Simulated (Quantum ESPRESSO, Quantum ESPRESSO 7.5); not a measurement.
# 1T-PtS2, layer by layer

Aim: screening, gap and ionisation potential of 1T-PtS2 against the number of layers.

Program: Quantum ESPRESSO 7.5. Level of theory: plane-wave DFT, PBE, GBRV ultrasoft pseudopotentials (geometry by pw.x at PBE-D3(BJ), GBRV ultrasoft). Results are calculated unless marked as measured.

## (1) Starting point

The cell holds 3 atoms: 2 S and 1 Pt. Its edges and angles: a = 3.570 Å, b = 3.570 Å, c = 19.014 Å, α = 90.0°, β = 90.0°, γ = 120.0°. It derives from PtS2. Vacuum lies along c.

## (2) Relaxing cell and ions, 1 layer

Cell and atoms are relaxed with a D3(BJ) correction; only the in-plane cell moves (cell_dofree = 2Dxy), and the cutoff is raised for the stress.

n1.relax.in reads:

```
&control
  prefix = 'n1.relax'
  outdir = './out'
  pseudo_dir = './pseudo'
  nstep = 50
  forc_conv_thr = 0.0004
  calculation = 'vc-relax'
  etot_conv_thr = 1e-06
/
&system
  ibrav = 0
  nat = 3
  ntyp = 2
  ecutwfc = 50
  ecutrho = 250
  vdw_corr = 'grimme-d3'
  dftd3_version = 4
  occupations = 'smearing'
  smearing = 'fd'
  degauss = 0.004
/
&electrons
  conv_thr = 1e-09
  mixing_beta = 0.4
  electron_maxstep = 120
  mixing_mode = 'plain'
/
&ions
/
&cell
  cell_dofree = '2Dxy'
  press_conv_thr = 0.3
/
ATOMIC_SPECIES
  S   32.0600  s_pbe_v1.4.uspp.F.UPF
  Pt  195.0840  pt_pbe_v1.4.uspp.F.UPF
CELL_PARAMETERS angstrom
  3.57000000000000 0.00000000000000 0.00000000000000
  -1.78500000000000 3.09171069151045 0.00000000000000
  0.00000000000000 0.00000000000000 19.01408639338038
ATOMIC_POSITIONS crystal
  S   0.666666666667 0.333333333333 0.447036992688
  Pt  0.000000000000 0.000000000000 0.500000000000
  S   0.333333333333 0.666666666667 0.552963007312
K_POINTS automatic
  12 12 1 0 0 0
```

Command:

```
$ OMP_NUM_THREADS=1 mpirun -n 4 pw.x -nk 4 -in n1.relax.in > n1.relax.out
```

What it wrote:

```text
Program PWSCF v.7.5 starts
[citation notice left out]

     Parallel version (MPI & OpenMP), running on       4 processor cores
     Number of MPI processes:                 4
     Threads/MPI process:                     1

     MPI processes distributed on     1 nodes
[...]
Current dimensions of program PWSCF are:
     Max number of different atomic species (ntypx) = 10
     Max number of k-points (npk) =  40000
     Max angular momentum in pseudopotentials (lmaxx) =  4
     Message from routine setup:
     using ibrav=0 with symmetry is DISCOURAGED, use correct ibrav instead

     K-points division:     npool     =       4
     Subspace diagonalization in iterative solution of the eigenvalue problem:
     a serial algorithm will be used

     G-vector sticks info
     --------------------
     sticks:   dense  smooth     PW     G-vecs:    dense   smooth      PW
     Sum         769     637    187                94309    67661   10869

     Using Slab Decomposition

     bravais-lattice index     =            0
     lattice parameter (alat)  =       6.7463  a.u.
     unit-cell volume          =    1416.2474 (a.u.)^3
     number of atoms/cell      =            3
     number of atomic types    =            2
     number of electrons       =        28.00
     number of Kohn-Sham states=           18
     kinetic-energy cutoff     =      50.0000  Ry
     charge density cutoff     =     250.0000  Ry
     scf convergence threshold =      1.0E-09
     mixing beta               =       0.4000
     number of iterations used =            8  plain     mixing
     energy convergence thresh.=      1.0E-06
     force convergence thresh. =      4.0E-04
     press convergence thresh. =      3.0E-01
     Exchange-correlation=  SLA  PW   PBX  PBC
                           (   1   4   3   4   0   0   0)
     nstep                     =           50

     celldm(1)=   6.746322  celldm(2)=   0.000000  celldm(3)=   0.000000
     celldm(4)=   0.000000  celldm(5)=   0.000000  celldm(6)=   0.000000

     crystal axes: (cart. coord. in units of alat)
               a(1) = (   1.000000   0.000000   0.000000 )
               a(2) = (  -0.500000   0.866025   0.000000 )
               a(3) = (   0.000000   0.000000   5.326075 )

     reciprocal axes: (cart. coord. in units 2 pi/alat)
               b(1) = (  1.000000  0.577350 -0.000000 )
               b(2) = (  0.000000  1.154701  0.000000 )
               b(3) = (  0.000000 -0.000000  0.187756 )

     PseudoPot. # 1 for S  read from file:
     ./pseudo/s_pbe_v1.4.uspp.F.UPF
     Pseudo is Ultrasoft + core correction, Zval =  6.0
     Generated by new atomic code, or converted to UPF format
     Using radial grid of  907 points,  6 beta functions with:
                l(1) =   0
                l(2) =   0
                l(3) =   1
                l(4) =   1
                l(5) =   2
                l(6) =   2
     Q(r) pseudized with  8 coefficients,  rinner =    1.300   1.300   1.300
                                                       1.300   1.300

     PseudoPot. # 2 for Pt read from file:
     ./pseudo/pt_pbe_v1.4.uspp.F.UPF
     Pseudo is Ultrasoft + core correction, Zval = 16.0
     Generated by new atomic code, or converted to UPF format
     Using radial grid of  985 points,  6 beta functions with:
                l(1) =   0
                l(2) =   0
                l(3) =   1
                l(4) =   1
                l(5) =   2
                l(6) =   2
     Q(r) pseudized with  8 coefficients,  rinner =    1.300   1.300   1.300
                                                       1.300   1.300

     atomic species   valence    mass     pseudopotential
     S                 6.00    32.06000     S ( 1.00)
     Pt               16.00   195.08400     Pt( 1.00)

     12 Sym. Ops., with inversion, found

   Cartesian axes

     site n.     atom                  positions (alat units)
         1        S      tau(   1) = (   0.5000000   0.2886751   2.3809524  )
         2        Pt     tau(   2) = (   0.0000000   0.0000000   2.6630373  )
         3        S      tau(   3) = (  -0.0000000   0.5773503   2.9451222  )

     --------------------------------------------
     DFT-D3 Dispersion Correction (3-body terms):
     --------------------------------------------
       Reference C6 values for interpolation:

         atom   Coordination number   C6
         S          0.000           268.01
         S          0.995           261.99
         S          1.990           251.62
         Pt         0.000           782.29
         Pt         1.919           692.72
         Pt         6.667           673.75

       Values used:

         atom   Coordination number  R0_AB[au]  C6      C8
         S          3.966            3.128    251.62  12327.25
         Pt         6.331            3.168    673.75  70061.90
         S          3.966            3.128    251.62  12327.25

         Molecular C6 ( Ry / a.u.^6 ) =      3322.79

     number of k points=    19  Fermi-Dirac smearing, width (Ry)=  0.0040
                       cart. coord. in units 2pi/alat
        k(    1) = (   0.0000000   0.0000000   0.0000000), wk =   0.0138889
        k(    2) = (   0.0000000   0.0962250   0.0000000), wk =   0.0833333
        k(    3) = (   0.0000000   0.1924501   0.0000000), wk =   0.0833333
        k(    4) = (   0.0000000   0.2886751   0.0000000), wk =   0.0833333
        k(    5) = (   0.0000000   0.3849002   0.0000000), wk =   0.0833333
        k(    6) = (   0.0000000   0.4811252   0.0000000), wk =   0.0833333
        k(    7) = (   0.0000000  -0.5773503   0.0000000), wk =   0.0416667
        k(    8) = (   0.0833333   0.1443376   0.0000000), wk =   0.0833333
        k(    9) = (   0.0833333   0.2405626   0.0000000), wk =   0.1666667
        k(   10) = (   0.0833333   0.3367877   0.0000000), wk =   0.1666667
[...]
k(   19) = (   0.3333333   0.5773503   0.0000000), wk =   0.0277778

     Dense  grid:    94309 G-vectors     FFT dimensions: (  36,  36, 192)

     Smooth grid:    67661 G-vectors     FFT dimensions: (  32,  32, 162)

     Estimated max dynamical RAM per process >     157.81 MB

     Estimated total dynamical RAM >     562.15 MB

     Initial potential from superposition of free atoms

     starting charge      27.4999, renormalised to      28.0000

     negative rho (up, down):  1.841E-01 0.000E+00
     Starting wfcs are   20 randomized atomic wfcs

     total cpu time spent up to now is        8.1 secs

     per-process dynamical memory:    83.0 Mb

     Self-consistent Calculation

[...]
estimated scf accuracy    <       0.00091974 Ry

[...]
iteration #  9     ecut=    50.00 Ry     beta= 0.40
[...]
negative rho (up, down):  1.716E-01 0.000E+00

[...]
End of self-consistent calculation

[...]
the Fermi energy is    -1.2889 ev

!    total energy              =    -259.02748313 Ry
     estimated scf accuracy    <          6.6E-10 Ry
     smearing contrib. (-TS)   =      -0.00000001 Ry
     internal energy E=F+TS    =    -259.02748312 Ry

     The total energy is F=E-TS. E is the sum of the following terms:
     one-electron contribution =   -1069.68055164 Ry
     hartree contribution      =     537.39282816 Ry
     xc contribution           =     -73.73864603 Ry
     ewald contribution        =     347.05754749 Ry
     DFT-D3 Dispersion         =      -0.05866110 Ry

     convergence has been achieved in   9 iterations

     negative rho (up, down):  1.716E-01 0.000E+00

     Forces acting on atoms (cartesian axes, Ry/au):

     atom    1 type  1   force =     0.00000000    0.00000000   -0.02642326
     atom    2 type  2   force =     0.00000000   -0.00000000    0.00000000
     atom    3 type  1   force =    -0.00000000   -0.00000000    0.02642326

     Total force =     0.037368     Total SCF correction =     0.000063

     Computing stress (Cartesian axis) and pressure

     negative rho (up, down):  1.716E-01 0.000E+00
          total   stress  (Ry/bohr**3)                   (kbar)     P=        1.88
  -0.00001914   0.00000000   0.00000000           -2.82        0.00        0.00
   0.00000000  -0.00001914   0.00000000            0.00       -2.82        0.00
   0.00000000   0.00000000   0.00007668            0.00        0.00       11.28

     Energy error            =      1.4E-02 Ry
     Gradient error          =      2.6E-02 Ry/Bohr
     Cell gradient error     =      2.8E+00 kbar

     number of scf cycles    =   3
     number of bfgs steps    =   2

     enthalpy           old  =    -259.0137976606 Ry
     enthalpy           new  =    -259.0274831278 Ry

     CASE: enthalpy          _new < enthalpy          _old

     new trust radius        =       0.0694448894 bohr
     new conv_thr            =       0.0000000007 Ry

     new unit-cell volume =   1462.62407 a.u.^3 (   216.73853 Ang^3 )
     density =      1.98589 g/cm^3

CELL_PARAMETERS (angstrom)
   3.627981049   0.000000000   0.000000000
  -1.813990525   3.141923753   0.000000000
   0.000000000   0.000000000  19.014086393

ATOMIC_POSITIONS (crystal)
S                0.6666666667        0.3333333333        0.4381412032
Pt               0.0000000000       -0.0000000000        0.5000000000
S                0.3333333333        0.6666666667        0.5618587968

[...]
NEW-OLD atomic charge density approx. for the potential
     New effective cutoffs (rho, wfc):  249.36   49.96

     negative rho (up, down):  1.717E-01 0.000E+00

     total cpu time spent up to now is      228.9 secs

     per-process dynamical memory:    88.7 Mb

[...]
!    total energy              =    -259.02970215 Ry
[...]
Total force =     0.010634     Total SCF correction =     0.000033
[...]
number of bfgs steps    =   3
[...]
new trust radius        =       0.0300229012 bohr
[...]
!    total energy              =    -259.03039558 Ry
[...]
Total force =     0.002440     Total SCF correction =     0.000015
[...]
number of bfgs steps    =   4
[...]
new trust radius        =       0.0330251913 bohr
[...]
!    total energy              =    -259.03131338 Ry
[...]
Total force =     0.003848     Total SCF correction =     0.000008
[...]
number of bfgs steps    =   5
[...]
new trust radius        =       0.0495377870 bohr
[...]
!    total energy              =    -259.03234855 Ry
[...]
Total force =     0.007589     Total SCF correction =     0.000023
[...]
number of bfgs steps    =   6
[...]
new trust radius        =       0.0743066805 bohr
[...]
!    total energy              =    -259.03315935 Ry
[...]
Total force =     0.006720     Total SCF correction =     0.000001
[...]
number of bfgs steps    =   7
[...]
new trust radius        =       0.0174083238 bohr
[...]
!    total energy              =    -259.03325734 Ry
[...]
Total force =     0.002691     Total SCF correction =     0.000029
[...]
number of bfgs steps    =   8
[...]
new trust radius        =       0.0062357843 bohr
[...]
!    total energy              =    -259.03327075 Ry
[...]
Total force =     0.000322     Total SCF correction =     0.000016
[...]
number of bfgs steps    =   9
[...]
new trust radius        =       0.0015650125 bohr
[...]
Self-consistent Calculation

     iteration #  1     ecut=    50.00 Ry     beta= 0.40
     Davidson diagonalization with overlap
     ethr =  1.00E-06,  avg # of iterations =  2.0

     Threshold (ethr) on eigenvalues was too large:
     Diagonalizing with lowered threshold

     Davidson diagonalization with overlap
     ethr =  2.67E-09,  avg # of iterations =  4.7

     negative rho (up, down):  1.720E-01 0.000E+00

     total cpu time spent up to now is      625.2 secs

     total energy              =    -259.03327120 Ry
     estimated scf accuracy    <       0.00000009 Ry

[...]
iteration #  7     ecut=    50.00 Ry     beta= 0.40
[...]
negative rho (up, down):  1.720E-01 0.000E+00

[...]
End of self-consistent calculation

          k = 0.0000 0.0000 0.0000 (  8487 PWs)   bands (ev):

   -54.8639 -54.8639 -54.7843 -16.1006 -13.8709  -7.5937  -7.5937  -7.3037
    -4.9220  -4.9220  -2.8559  -2.7435  -2.2748  -2.2748   1.2158   1.2158
     3.3125   3.6946

          k = 0.0000 0.0970 0.0000 (  8493 PWs)   bands (ev):

   -54.8654 -54.8643 -54.7841 -16.0121 -13.8904  -7.5878  -7.5391  -7.2225
    -5.0560  -4.9940  -3.2381  -2.6084  -2.2307  -2.1126   0.7863   1.0976
     3.4936   3.8487

          k = 0.0000 0.1941 0.0000 (  8495 PWs)   bands (ev):

   -54.8694 -54.8653 -54.7835 -15.7576 -13.9438  -7.5516  -7.3938  -6.9919
    -5.4999  -5.1380  -3.7650  -2.3383  -2.2066  -2.0531   0.0379   0.8767
     3.9242   4.1897

          k = 0.0000 0.2911 0.0000 (  8485 PWs)   bands (ev):

   -54.8749 -54.8667 -54.7828 -15.3738 -14.0161  -7.4819  -7.2165  -6.7168
    -6.1080  -5.2048  -4.0620  -2.4747  -2.3968  -2.1931  -0.2234   0.7751
     4.1918   4.5547

          k = 0.0000 0.3881 0.0000 (  8455 PWs)   bands (ev):

   -54.8804 -54.8681 -54.7821 -14.9376 -14.0804  -7.6696  -7.0899  -6.7485
    -6.0243  -5.0603  -4.1532  -3.2162  -2.8488  -2.4756   0.1670   0.8364
     3.7016   5.2385

          k = 0.0000 0.4852 0.0000 (  8443 PWs)   bands (ev):

   -54.8844 -54.8691 -54.7816 -14.5898 -14.0976  -8.1883  -7.0438  -6.4508
    -5.7718  -4.6710  -4.0626  -3.8696  -3.4521  -2.9857   0.6497   0.9427
     3.4984   4.9581

[...]
the Fermi energy is    -1.1051 ev

!    total energy              =    -259.03327121 Ry
     estimated scf accuracy    <          4.7E-13 Ry
     smearing contrib. (-TS)   =      -0.00000000 Ry
     internal energy E=F+TS    =    -259.03327121 Ry

     The total energy is F=E-TS. E is the sum of the following terms:
     one-electron contribution =   -1093.23147511 Ry
     hartree c
[key lines of the parts left out:]
convergence has been achieved in   7 iterations
```

It took 13 min on 4 MPI ranks of Intel Xeon at 2.50GHz (Skylake/Cascade Lake), shared host; peak memory 0.77 GiB.

The steps of the relaxation:

| step | energy less that of the first step (eV) | largest force (eV/Å) | volume (Å³) |
| --- | --- | --- | --- |
| 1 | 0.0000 | 3.0632 | 209.87 |
| 2 | -0.3865 | 1.8142 | 213.52 |
| 3 | -0.5727 | 0.6794 | 216.33 |
| 4 | -0.6029 | 0.1933 | 216.74 |
| 5 | -0.6123 | 0.0444 | 215.95 |
| 6 | -0.6248 | 0.0700 | 214.20 |
| 7 | -0.6389 | 0.1380 | 211.41 |
| 8 | -0.6499 | 0.1222 | 207.28 |
| 9 | -0.6512 | 0.0489 | 206.31 |
| 10 | -0.6514 | 0.0059 | 206.30 |
| 11 | -0.6514 | 0.0000 | 206.38 |
| 12 | -0.6512 | 0.0000 | 206.38 |

| cell as run | before | after | change |
| --- | --- | --- | --- |
| a (Å) | 3.570 | 3.540 | -0.8 % |
| b (Å) | 3.570 | 3.540 | -0.8 % |

The atoms that moved most (Å, along periodic axes as changes of fractional coordinates times the final cell, across vacuum about the mean position):

| atom | dx | dy | dz | length |
| --- | --- | --- | --- | --- |
| S3 | 0.000 | 0.000 | 0.234 | 0.234 |
| S1 | 0.000 | 0.000 | -0.234 | 0.234 |

The relaxed structure:

```cif
data_structure
_symmetry_space_group_name_H-M 'P 1'
_symmetry_Int_Tables_number 1
_cell_length_a 3.5402
_cell_length_b 3.5402
_cell_length_c 19.0141
_cell_angle_alpha 90.000
_cell_angle_beta 90.000
_cell_angle_gamma 120.000
_cell_volume 206.38
loop_
_atom_site_label
_atom_site_type_symbol
_atom_site_fract_x
_atom_site_fract_y
_atom_site_fract_z
_atom_site_occupancy
S1 S 0.66667 0.33333 0.43475 1
Pt2 Pt 0.00000 0.00000 0.50000 1
S3 S 0.33333 0.66667 0.56525 1
```

 The last row is no step: it is a fresh SCF in the final cell with a new plane-wave basis, +0 meV from the row before.

Numbers from this step:

| Property | Result |
| --- | --- |
| free energy | -3524.3269 eV |
| Fermi energy | -1.105 eV |

(Part 1 of 7 ends here.)

[Logs are printed without paths, hosts, clocks, repeated set-up lines and the standing remarks that a program may print on its own settings, such as how far it seeks lower states.]

[Hosts, paths, dates, database ids (printed as entryN), source tags and the programs' standing remarks are cut or masked in the printed files.]

[Maps of the electrostatic potential energy from the unnamed code leave out the sawtooth potential of an applied field or a dipole correction, so their vacuum need not be flat; planar profiles and work functions include it.]
